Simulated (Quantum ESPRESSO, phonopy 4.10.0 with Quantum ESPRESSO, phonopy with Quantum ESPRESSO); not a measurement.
# WSe2: vibrational entropy S against temperature, fitted and tested on a withheld row

System: WSe2, 1 W and 2 Se in the cell. Cell as run: a = 3.249, b = 3.249, c = 18.360 Å, angles 90.0, 90.0, 120.0°, 3 atoms.

Method: DFT LDA, scalar-relativistic, plane waves, JTH PAW pseudopotentials (phonopy 4.10.0 with Quantum ESPRESSO 7.5). Settings shared by all rows: X LDA, P JTH PAW, cutoff 40 Ry, smearing width 0.002 Ry, 3×3×1 k-mesh, own relaxed cell on, 3×3×1 supercell, displacement 0.02 Å, n displaced cells 3. Values taken over the cell's volume include its vacuum. These are harmonic frequencies at zero temperature: anharmonic shifts and linewidths and thermal expansion are left out. Spin-orbit coupling is left out, which can matter for the heavy elements here. The sheet is repeated along c with vacuum between and no cut of the Coulomb interaction; the bending branch near Γ is rough.

Harmonic thermodynamic functions per atom, summed by phonopy over a mesh off the zone centre; melting is ignored.

Results; the value marked ? is withheld:

| temperature (K) | vibrational entropy S (J/mol-atom/K) |
| --- | --- |
| 0 | 0.00 |
| 50 | 2.91 |
| 100 | 9.46 |
| 200 | 21.85 |
| 300 | 30.84 |
| 400 | 37.61 |
| 500 | ? |
| 600 | 47.42 |
| 700 | 51.20 |
| 800 | 54.49 |
| 900 | 57.40 |
| 1000 | 60.00 |

Fit the rows given and predict the vibrational entropy S at temperature = 500 K.

**Law.** At high temperature the harmonic entropy is S = 3R [ln(T/θ₀) + 1] + b/T², with kθ₀ the geometric mean of ħω, so S − 3R ln T is a straight line in 1/T² (3R = 24.943 J/(mol K), T in K). Only rows from 300 K up are used. In symbols, S − 3R ln T = c0 + c1 (10⁴/T²), with vibrational entropy S in J/mol-atom/K.

**Fit.** Least squares on 7 rows: the means are 0.0371096 for 10⁴/T² and -112.063 for S − 3R ln T; the sums about the means are Sxx = 0.00829651 and Sxy = 0.0712654. So c1 = Sxy/Sxx = 8.5898 and c0 = -112.063 − c1 × 0.0371096 = -112.382.

| temperature (K) | 10⁴/T² | S − 3R ln T | computed | fit | computed − fit |
| --- | --- | --- | --- | --- | --- |
| 300 | 0.11111 | -111.4317 | 30.84 | 30.844 | -0.004 |
| 400 | 0.0625 | -111.8375 | 37.61 | 37.602 | 0.008 |
| 600 | 0.027778 | -112.1412 | 47.42 | 47.418 | 0.002 |
| 700 | 0.020408 | -112.2062 | 51.20 | 51.200 | 0.000 |
| 800 | 0.015625 | -112.2469 | 54.49 | 54.489 | 0.001 |
| 900 | 0.012346 | -112.2749 | 57.40 | 57.399 | 0.001 |
| 1000 | 0.01 | -112.3029 | 60.00 | 60.007 | -0.007 |

The intercept is 3R (1 − ln θ₀), so θ₀ = exp(1 − c0/3R) = 246 K, or 171 cm⁻¹.

**Prediction.** At temperature = 500 K, 10⁴/T² = 0.04, the fit gives S − 3R ln T = -112.0384, so the law predicts 42.975 J/mol-atom/K. The computed value is 42.98 J/mol-atom/K, within one unit of its last digit of the prediction. The row lies between fitted rows, so this is an interpolation.

Run time: 19 min on 8 threads of Arm Neoverse V1, shared host (Quantum ESPRESSO, forces on displaced supercells, LDA, WSe2, 3 atoms in the unit cell, k-mesh 3×3×1, supercell 3×3×1).

[Hosts, paths, dates, database ids (printed as entryN), source tags and the programs' standing remarks are cut or masked in the printed files.]
